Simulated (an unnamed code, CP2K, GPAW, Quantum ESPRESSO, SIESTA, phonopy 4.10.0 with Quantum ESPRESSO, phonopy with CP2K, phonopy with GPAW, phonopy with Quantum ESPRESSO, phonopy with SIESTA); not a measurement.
**SnO2 (P-6m2): zone-centre modes from displaced atoms**

Wanted: relaxed cell and Γ modes of SnO2 (P-6m2), from more than one program.

Program: Quantum ESPRESSO 7.5. Level of theory: DFT LDA, plane waves, GBRV ultrasoft pseudopotentials (first level). Results are calculated unless marked as measured.

### Step 1. The starting structure

The cell holds 3 atoms: 1 Sn and 2 O. Cell: a = 3.320 Å, b = 3.320 Å, c = 20.000 Å, α = 90.0°, β = 90.0°, γ = 120.0°. Vacuum lies along c.

### Step 2. A probe with smearing

A cheap run with smearing and empty bands tells whether the crystal has a gap, which sets the smearing width and the k meshes later on.

This step: DFT LDA, scalar-relativistic, plane waves, PAW; PAW set soft_1 (unnamed code).

input.yaml

```yaml
crystal:
  lattice:
    - [3.32, 0.0, 0.0]
    - [-1.66, 2.8752, 0.0]
    - [0.0, 0.0, 20.0]
  atoms:
    - { symbol: Sn, position: [0.333333, 0.666667, 0.5] }
    - { symbol: O, position: [0.666667, 0.333333, 0.56125] }
    - { symbol: O, position: [0.666667, 0.333333, 0.43875] }
kpoints:
  mp_grid: { grid: [6, 6, 1] }
hamiltonian:
  xc: lda
  pseudopotentials: { kind: paw, paw: { folder: soft_1 }, xc_functional: pbe }
scf:
  occupations: { method: gaussian, width: 0.1 }
output:
  forces: true
  stress: true
  eigenvalues: true
```

The run is started by

```console
$ dft run input.yaml --threads 2 --pin off --max-ram 5120MiB --backend cpu --events-out ev --progress --plain --runs-dir out
```

Numbers of over 12 decimals in the logs are rounded to 6 here.

Log:

```text
Warning: the atoms were moved onto the symmetric positions of the space group found under crystal.symmetry.tolerance 1.0e-5 (fractional; no operation is sought that the atoms, as they stand in a round, miss by more than twice it, and no atom is moved by as much as it), and the run uses the moved positions. Before a round's move an operation carried an atom to 4.43e-6 Å from where it should land, the largest such dist [...]
Engine: dft, aarch64-unknown-linux-gnu
Pseudopotentials: kind: paw
Pseudopotential: Sn, paw, valence charge 14, recommended cutoff 420 eV (normal), soft_1/Sn.paw
Pseudopotential: O, paw, valence charge 6, recommended cutoff 420 eV (normal), soft_1/O.paw
Functional definition: SPW92
  exchange = slater_x
  correlation = pw_c
Crystal: 3 atoms, lattice volume = 190.913 Å³
Basis set: ecut = 420 eV, 3823 PW (Γ)
Bands: 17, of which v1, the nominal top of the filled ones, is band 13 counted from 1 (12 counted from 0)
[...]
E_core_change = 0.618734  (= ΣΔE_core)
  E_smearing   = -0.007618  (= −TS)
  E_closure    = 0.000000  (closes the sum)
  Σ components = -6987.229798   (vs F -6987.229798, Δ=0.00e0)
--- Forces (eV/Å), atoms counted from 1 ---
  atom   1  Sn     0.00000000    -0.00000000     0.00000000
  atom   2  O      0.00000000     0.00000000    -0.81439651
  atom   3  O      0.00000000     0.00000000     0.81439651
  max |Σ_I F_I| component: 1.85e-17 eV/Å
--- Stress (GPa, compression-positive) ---
       -6.625171       0.000000       0.000000
        0.000000      -6.625171       0.000000
        0.000000       0.000000      -1.668861
  P = ⅓ Tr σ = -4.9731 GPa (-49.731 kbar)
--- Band table (eV; the first three rows and the last of 7) ---
  k-point 0: bands = [... 9 lower, -6.6406, -5.9510, -5.9510, -5.3380, -5.0776, -0.5913, 3.0258, 3.3811]
  k-point 1: bands = [... 9 lower, -6.9277, -6.6839, -5.9915, -5.2385, -4.0456, 0.4131, 1.7817, 3.4611]
  k-point 2: bands = [... 9 lower, -7.7714, -7.4588, -6.0704, -5.0377, -2.9943, -0.2666, 2.0439, 4.0388]
  k-point 6: bands = [... 9 lower, -7.9507, -7.8048, -6.8035, -4.8907, -1.8090, -0.4204, 3.0897, 3.3303]
[key lines of the parts left out:]
SCF converged after 8 iterations
Free energy (F): -6987.229798 eV
Fermi energy:    -4.817800 eV
```

It took 0.98 s on 2 threads of Arm Neoverse V2, shared host; peak memory 0.32 GiB; 1.8 s of CPU time.

Worked out from the results:

* gap on the k-mesh: 0 eV
* area per atom: 3.182 Å²

No gap opens on this mesh, so smearing is kept.

### Step 3. The level's own cell, Quantum ESPRESSO LDA

A level has its own equilibrium cell, which is sought here; levels that aren't relaxed below take the first one's cell. Plane waves with GBRV ultrasoft potentials: the basis doesn't move with the atoms and converges with the cutoff.

This step: DFT LDA, plane waves, GBRV ultrasoft pseudopotentials (Quantum ESPRESSO 7.5).

relax.py

```python
import os
import numpy as np
from ase.io import read, write
from ase.calculators.espresso import Espresso, EspressoProfile
from ase.constraints import FixSymmetry
from ase.optimize import BFGS
from ase.filters import FrechetCellFilter

def calculator(label):
    return Espresso(profile=EspressoProfile(command='mpirun -n 2 pw.x -nk 2', pseudo_dir=os.path.abspath('pseudo')), directory=label,
                    pseudopotentials={'Sn': 'Sn.upf', 'O': 'O.upf'}, kpts=(15, 15, 1),
                    input_data=dict(ecutwfc=61.0, ecutrho=366.0, occupations='smearing', smearing='fd', degauss=0.00735, conv_thr=1e-10,
                                    mixing_beta=0.7, electron_maxstep=200, tprnfor=True, tstress=True))

atoms = read('POSCAR')
atoms.set_constraint(FixSymmetry(atoms, symprec=1e-3))
atoms.calc = calculator('relax')
opt = BFGS(FrechetCellFilter(atoms, mask=[1, 1, 0, 0, 0, 1]), trajectory='relax.traj')
if not opt.run(fmax=0.002, steps=80):
    raise RuntimeError('relaxation not converged')
print('cell', atoms.cell.cellpar().round(4), 'volume per atom', round(atoms.get_volume() / len(atoms), 4))
```

POSCAR

```
Sn O 
 1.0000000000000000
     3.3199999999999998    0.0000000000000000    0.0000000000000000
    -1.6599999999999999    2.8752000000000000    0.0000000000000000
     0.0000000000000000    0.0000000000000000   20.0000000000000000
 Sn  O  
   1   2
Direct
  0.3333330000000000  0.6666670000000000  0.5000000000000000
  0.6666670000000001  0.3333330000000000  0.5612500000000001
  0.6666670000000001  0.3333330000000000  0.4387500000000000
```

The run is started by

```console
$ python relax.py
```

Log:

```text
[clock times left out]
Step          Energy          fmax
BFGS:    0    -3038.777985        2.582234
BFGS:    1    -3038.972471        2.305546
BFGS:    2    -3039.487318        1.049122
BFGS:    3    -3039.512573        0.689028
BFGS:    4    -3039.535839        0.049786
BFGS:    5    -3039.536149        0.007707
BFGS:    6    -3039.536141        0.000245
cell [  3.0424   3.0424  20.      90.      90.     120.    ] volume per atom 53.4422
```

The steps of the relaxation:

```csv
step,energy less that of the first step (eV),largest force (eV/Å),volume (Å³)
1,0.0000,0.7814,190.91
2,-0.1945,0.5384,186.28
3,-0.7093,1.0491,163.02
4,-0.7346,0.6890,162.60
5,-0.7579,0.0419,159.95
6,-0.7582,0.0045,160.39
7,-0.7582,0.0000,160.33
```

```
cell as run  before  after  change
      a (Å)   3.320  3.042  -8.4 %
      b (Å)   3.320  3.042  -8.4 %
```

The atoms that moved most (Å, along periodic axes as changes of fractional coordinates times the final cell, across vacuum about the mean position):

| atom | dx | dy | dz | length |
| --- | --- | --- | --- | --- |
| O3 | 0.000 | 0.000 | 0.015 | 0.015 |
| O2 | 0.000 | 0.000 | -0.015 | 0.015 |

Final coordinates:

```
Sn O
1.0
     3.04244    0.00000    0.00000
    -1.52122    2.63483    0.00000
     0.00000    0.00000   20.00000
Sn O
1 2
Direct
  0.33333 0.66667 0.50000
  0.66667 0.33333 0.56051
  0.66667 0.33333 0.43949
```

Worked out from the results:

```yaml
area_per_atom: 2.672 Å²
```

The cutoff is raised for this step, since the stress converges more slowly than the forces and a low one would shrink the cell.

### Step 4. Displaced cells, Quantum ESPRESSO LDA (own cell)

At the zone centre all cells move alike, so single atoms of the unit cell are moved, by 0.02 Å along the few directions that symmetry leaves unlike. In this tall cell the chosen directions point almost along c, so the in-plane shifts are only some thousandths of an Å and the in-plane and shear modes carry more noise.

forces.py

```python
import os
import numpy as np
from ase.io import read, write
from ase.calculators.espresso import Espresso, EspressoProfile
from glob import glob

def calculator(label):
    return Espresso(profile=EspressoProfile(command='mpirun -n 2 pw.x -nk 2', pseudo_dir=os.path.abspath('pseudo')), directory=label,
                    pseudopotentials={'Sn': 'Sn.upf', 'O': 'O.upf'}, kpts=(15, 15, 1),
                    input_data=dict(ecutwfc=45.0, ecutrho=270.0, occupations='smearing', smearing='fd', degauss=0.00735, conv_thr=1e-10,
                                    mixing_beta=0.7, electron_maxstep=200, tprnfor=True, tstress=False))

forces = []
for name in sorted(glob('POSCAR-*')):
    atoms = read(name, format='vasp')
    atoms.calc = calculator(name.replace('POSCAR', 'disp'))
    forces.append(atoms.get_forces())
    print(name, 'energy', round(atoms.get_potential_energy(), 6), 'eV  largest force', round(float(abs(forces[-1]).max()), 5), 'eV/A', flush=True)
np.save('forces.npy', np.array(forces))
```

POSCAR

```
Sn O 
 1.0000000000000000
     3.0424441114349521    0.0000000000000000    0.0000000000000000
    -1.5212220807174761    2.6348338756632854    0.0000000000000000
     0.0000000000000000    0.0000000000000000   20.0000000000000000
 Sn  O  
   1   2
Direct
  0.3333333333333335  0.6666666666666667  0.5000000000000000
  0.6666666666666667  0.3333333333333334  0.5605088000000000
  0.6666666666666667  0.3333333333333334  0.4394912000000001
```

displace.py

```python
import phonopy
from phonopy.interface.calculator import read_crystal_structure, write_supercells_with_displacements

cell, info = read_crystal_structure('POSCAR', interface_mode='vasp')
ph = phonopy.Phonopy(cell, supercell_matrix=[1, 1, 1], primitive_matrix='P')
ph.generate_displacements(distance=0.02)
write_supercells_with_displacements('vasp', ph.supercell, ph.supercells_with_displacements)
ph.save('phonopy_disp.yaml')
print(len(ph.supercells_with_displacements), 'displaced supercells of', len(ph.supercell), 'atoms')
```

The run is started by

```console
$ python displace.py
$ python forces.py
```

Log:

```text
POSCAR-001 energy -3039.391844 eV  largest force 0.52957 eV/A
POSCAR-002 energy -3039.393571 eV  largest force 0.36433 eV/A
POSCAR-003 energy -3039.393303 eV  largest force 0.38665 eV/A
```

The largest force components lie between 0.36 and 0.53 eV/Å. The forces are taken at 45 Ry, well under the cutoff of the relaxation, so they carry a larger basis error.

### Step 5. Force constants by phonopy, Quantum ESPRESSO LDA (own cell)

Forces over shifts give the constants, symmetry fills in the rest, and the drift of the forces is removed so that the acoustic modes vanish at Γ.

phonons.py

```python
import numpy as np
import phonopy

ph = phonopy.load('phonopy_disp.yaml', produce_fc=False, is_nac=False)
f = np.load('forces.npy')
ph.forces = f - f.mean(axis=1, keepdims=True)
ph.produce_force_constants()
ph.symmetrize_force_constants()
ph.run_qpoints([[0, 0, 0]])
print('THz', np.round(ph.qpoints.frequencies[0], 3))
ph.set_irreps([0, 0, 0], degeneracy_tolerance=0.05)
ph.show_irreps()
```

The run is started by

```console
$ python phonons.py
```

Log:

```text
THz [-0.    -0.    -0.     2.356  2.356 10.744 10.744 16.116 19.381]

-------------------------------
  Irreducible representations
-------------------------------
q-point: [0. 0. 0.]
Point group: -6m2
Point group at q-point: -6m2

Original rotation matrices:

     1         2         3         4         5         6
 --------  --------  --------  --------  --------  --------
  1  0  0  -1  1  0   0 -1  0   1  0  0  -1  1  0   0 -1  0
  0  1  0  -1  0  0   1 -1  0   0  1  0  -1  0  0   1 -1  0
  0  0  1   0  0 -1   0  0  1   0  0 -1   0  0  1   0  0 -1

     7         8         9        10        11        12
 --------  --------  --------  --------  --------  --------
  0 -1  0   1  0  0  -1  1  0   0 -1  0   1  0  0  -1  1  0
 -1  0  0   1 -1  0   0  1  0  -1  0  0   1 -1  0   0  1  0
  0  0 -1   0  0  1   0  0 -1   0  0  1   0  0 -1   0  0  1

Transformation matrix:

 1.000 -0.000  0.000
 0.000  1.000  0.000
 0.000  0.000  1.000

Rotation matrices after transformation matrix:

     E        S3        C3        sgh       C3        S3
 --------  --------  --------  --------  --------  --------
  1  0  0  -1  1  0   0 -1  0   1  0  0  -1  1  0   0 -1  0
  0  1  0  -1  0  0   1 -1  0   0  1  0  -1  0  0   1 -1  0
  0  0  1   0  0 -1   0  0  1   0  0 -1   0  0  1   0  0 -1

    C'2       sgv       C'2       sgv       C'2       sgv
 --------  --------  --------  --------  --------  --------
  0 -1  0   1  0  0  -1  1  0   0 -1  0   1  0  0  -1  1  0
 -1  0  0   1 -1  0   0  1  0  -1  0  0   1 -1  0   0  1  0
  0  0 -1   0  0  1   0  0 -1   0  0  1   0  0 -1   0  0  1

Character table:

  1 (  -0.000): Not found. Try adjusting tolerance value in IRREPS.
    ( 3,   0.0) ( 2, 180.0) ( 0,   0.0) ( 1,   0.0) ( 0,   0.0) ( 2, 180.0)
    ( 1, 180.0) ( 1,   0.0) ( 1, 180.0) ( 1,   0.0) ( 1, 180.0) ( 1,   0.0)

  4 (   2.356): E''
    ( 2,   0.0) ( 1,   0.0) ( 1, 180.0) ( 2, 180.0) ( 1, 180.0) ( 1,   0.0)
    ( 0,   0.0) ( 0,   0.0) ( 0,   0.0) ( 0,   0.0) ( 0,   0.0) ( 0,   0.0)

  6 (  10.744): E'
    ( 2,   0.0) ( 1, 180.0) ( 1, 180.0) ( 2,   0.0) ( 1, 180.0) ( 1, 180.0)
    ( 0,   0.0) ( 0,   0.0) ( 0,   0.0) ( 0,   0.0) ( 0,   0.0) ( 0,   0.0)

  8 (  16.116): A2''
    ( 1,   0.0) ( 1, 180.0) ( 1,   0.0) ( 1, 180.0) ( 1,   0.0) ( 1, 180.0)
    ( 1, 180.0) ( 1,   0.0) ( 1, 180.0) ( 1,   0.0) ( 1, 180.0) ( 1,   0.0)

  9 (  19.381): A1'
    ( 1,   0.0) ( 1,   0.0) ( 1,   0.0) ( 1,   0.0) ( 1,   0.0) ( 1,   0.0)
    ( 1,   0.0) ( 1,   0.0) ( 1,   0.0) ( 1,   0.0) ( 1,   0.0) ( 1,   0.0)
```

Numbers from this step:

| Quantity | Value |
| --- | --- |
| highest optical zone-centre mode (no LO-TO term) | 646.5 cm⁻¹ |
| lowest optical zone-centre mode | 78.58 cm⁻¹ |

No LO-TO term; unit eigenvectors of the mass-weighted matrix. The modes at Γ (shares of kinetic energy by element, %):

| mode | frequency (cm⁻¹) | Sn % | O % |
| --- | --- | --- | --- |
| 1 | 0.0 | 79 | 21 |
| 2 | 0.0 | 79 | 21 |
| 3 | 0.0 | 79 | 21 |
| 4 | 78.6 | 0 | 100 |
| 5 | 78.6 | 0 | 100 |
| 6 | 358.4 | 21 | 79 |
| 7 | 358.4 | 21 | 79 |
| 8 | 537.6 | 21 | 79 |
| 9 | 646.5 | 0 | 100 |

Displacements in mode 4 (78.6 cm⁻¹), the largest set to 1:
```
Sn1  0.00  0.00  0.00
O2  -1.00  0.27  0.00
O3   1.00 -0.27  0.00
```

Displacements in mode 8 (537.6 cm⁻¹), the largest set to 1:
```
Sn1  0.00  0.00 -0.27
O2   0.00  0.00  1.00
O3   0.00  0.00  1.00
```

The lowest optical mode at Γ lies at 79 cm⁻¹.

### Step 6. The level's own cell, GPAW LDA

A level has its own equilibrium cell, which is sought here; levels that aren't relaxed below take the first one's cell. Plane waves don't move with the atoms and converge with the cutoff; the PAW setups add fixed atomic parts.

This step: DFT LDA, scalar-relativistic, plane waves, GPAW PAW setups (GPAW 26.7.0).

relax.py

```python
import os
import numpy as np
from ase.io import read, write
from gpaw import GPAW, PW, FermiDirac
from ase.constraints import FixSymmetry
from ase.optimize import BFGS
from ase.filters import FrechetCellFilter

def calculator(label):
    return GPAW(mode=PW(850), xc='LDA', kpts={'size': (15, 15, 1), 'gamma': True}, occupations=FermiDirac(0.1),
                convergence={'forces': 1e-4, 'density': 1e-7}, maxiter=200, txt=label + '.txt')

atoms = read('POSCAR')
atoms.set_constraint(FixSymmetry(atoms, symprec=1e-3))
atoms.calc = calculator('relax')
opt = BFGS(FrechetCellFilter(atoms, mask=[1, 1, 0, 0, 0, 1]), trajectory='relax.traj')
if not opt.run(fmax=0.002, steps=80):
    raise RuntimeError('relaxation not converged')
print('cell', atoms.cell.cellpar().round(4), 'volume per atom', round(atoms.get_volume() / len(atoms), 4))
```

POSCAR is that of step 4.

The run is started by

```console
$ mpirun -n 2 gpaw python relax.py
```

Log:

```text
[clock times left out]
Step          Energy          fmax
BFGS:    0      -19.715766        0.179915
BFGS:    1      -19.717216        0.130917
BFGS:    2      -19.718584        0.037775
BFGS:    3      -19.718655        0.031605
BFGS:    4      -19.718748        0.000167
cell [  3.0305   3.0305  20.      90.      90.     120.    ] volume per atom 53.0246
cell [  3.0305   3.0305  20.      90.      90.     120.    ] volume per atom 53.0246
```

Relaxation path:

```csv
step,energy less that of the first step (eV),largest force (eV/Å),volume (Å³)
1,0.0000,0.1799,160.33
2,-0.0015,0.1110,160.07
3,-0.0028,0.0378,159.41
4,-0.0029,0.0316,159.33
5,-0.0030,0.0002,159.07
```

```csv
cell as run,before,after,change
a (Å),3.042,3.031,-0.4 %
b (Å),3.042,3.031,-0.4 %
```

The relaxed structure:

```cif
data_structure
_symmetry_space_group_name_H-M 'P 1'
_symmetry_Int_Tables_number 1
_cell_length_a 3.0305
_cell_length_b 3.0305
_cell_length_c 20.0000
_cell_angle_alpha 90.000
_cell_angle_beta 90.000
_cell_angle_gamma 120.000
_cell_volume 159.07
loop_
_atom_site_label
_atom_site_type_symbol
_atom_site_fract_x
_atom_site_fract_y
_atom_site_fract_z
_atom_site_occupancy
Sn1 Sn 0.33333 0.66667 0.50000 1
O2 O 0.66667 0.33333 0.56021 1
O3 O 0.66667 0.33333 0.43979 1
```

Numbers from this step:

```yaml
area_per_atom: 2.651 Å²
```

The cutoff is raised for this step, since the stress converges more slowly than the forces and a low one would shrink the cell.

### Step 7. Displaced cells, GPAW LDA (own cell)

In this tall cell the chosen directions point almost along c, so the in-plane shifts are only some thousandths of an Å and the in-plane and shear modes carry more noise.

forces.py

```python
import os
import numpy as np
from ase.io import read, write
from gpaw import GPAW, PW, FermiDirac
from glob import glob
from ase.parallel import parprint, world

def calculator(label):
    return GPAW(mode=PW(650), xc='LDA', kpts={'size': (15, 15, 1), 'gamma': True}, occupations=FermiDirac(0.1),
                convergence={'forces': 1e-4, 'density': 1e-7}, maxiter=200, txt=label + '.txt')

forces = []
for name in sorted(glob('POSCAR-*')):
    atoms = read(name, format='vasp')
    atoms.calc = calculator(name.replace('POSCAR', 'disp'))
    forces.append(atoms.get_forces())
    parprint(name, 'energy', round(atoms.get_potential_energy(), 6), 'eV  largest force', round(float(abs(forces[-1]).max()), 5), 'eV/A', flush=True)
if world.rank == 0:
    np.save('forces.npy', np.array(forces))
```

POSCAR

```
Sn O 
 1.0000000000000000
     3.0305321083229644    0.0000000000000000    0.0000000000000000
    -1.5152660291614823    2.6245178072258581    0.0000000000000000
     0.0000000000000000    0.0000000000000000   20.0000000000000000
 Sn  O  
   1   2
Direct
  0.3333333333333333  0.6666666666666666  0.5000000000000000
  0.6666666666666666  0.3333333333333333  0.5602080000000002
  0.6666666666666666  0.3333333333333333  0.4397920000000000
```

displace.py is that of step 4.

The run is started by

```console
$ python displace.py
$ mpirun -n 2 gpaw python forces.py
```

Log:

```text
POSCAR-001 energy -19.641271 eV  largest force 0.53252 eV/A
POSCAR-002 energy -19.64276 eV  largest force 0.38933 eV/A
POSCAR-003 energy -19.642825 eV  largest force 0.37102 eV/A
```

Numbers from this step:

```
net force left over, by displaced cell : 1.80e-4, 0.00186, 0.00401 eV/Å
```

The largest force components lie between 0.37 and 0.53 eV/Å. The forces are taken at 650 eV, well under the cutoff of the relaxation, so they carry a larger basis error.

(Part 1 of 3 ends here.)

[Host names and launcher messages were left out of these logs when they were recorded.]

[Logs are printed without paths, hosts, clocks, repeated set-up lines and the standing remarks that a program may print on its own settings, such as how far it seeks lower states.]

[Hosts, paths, dates, database ids (printed as entryN), source tags and the programs' standing remarks are cut or masked in the printed files.]
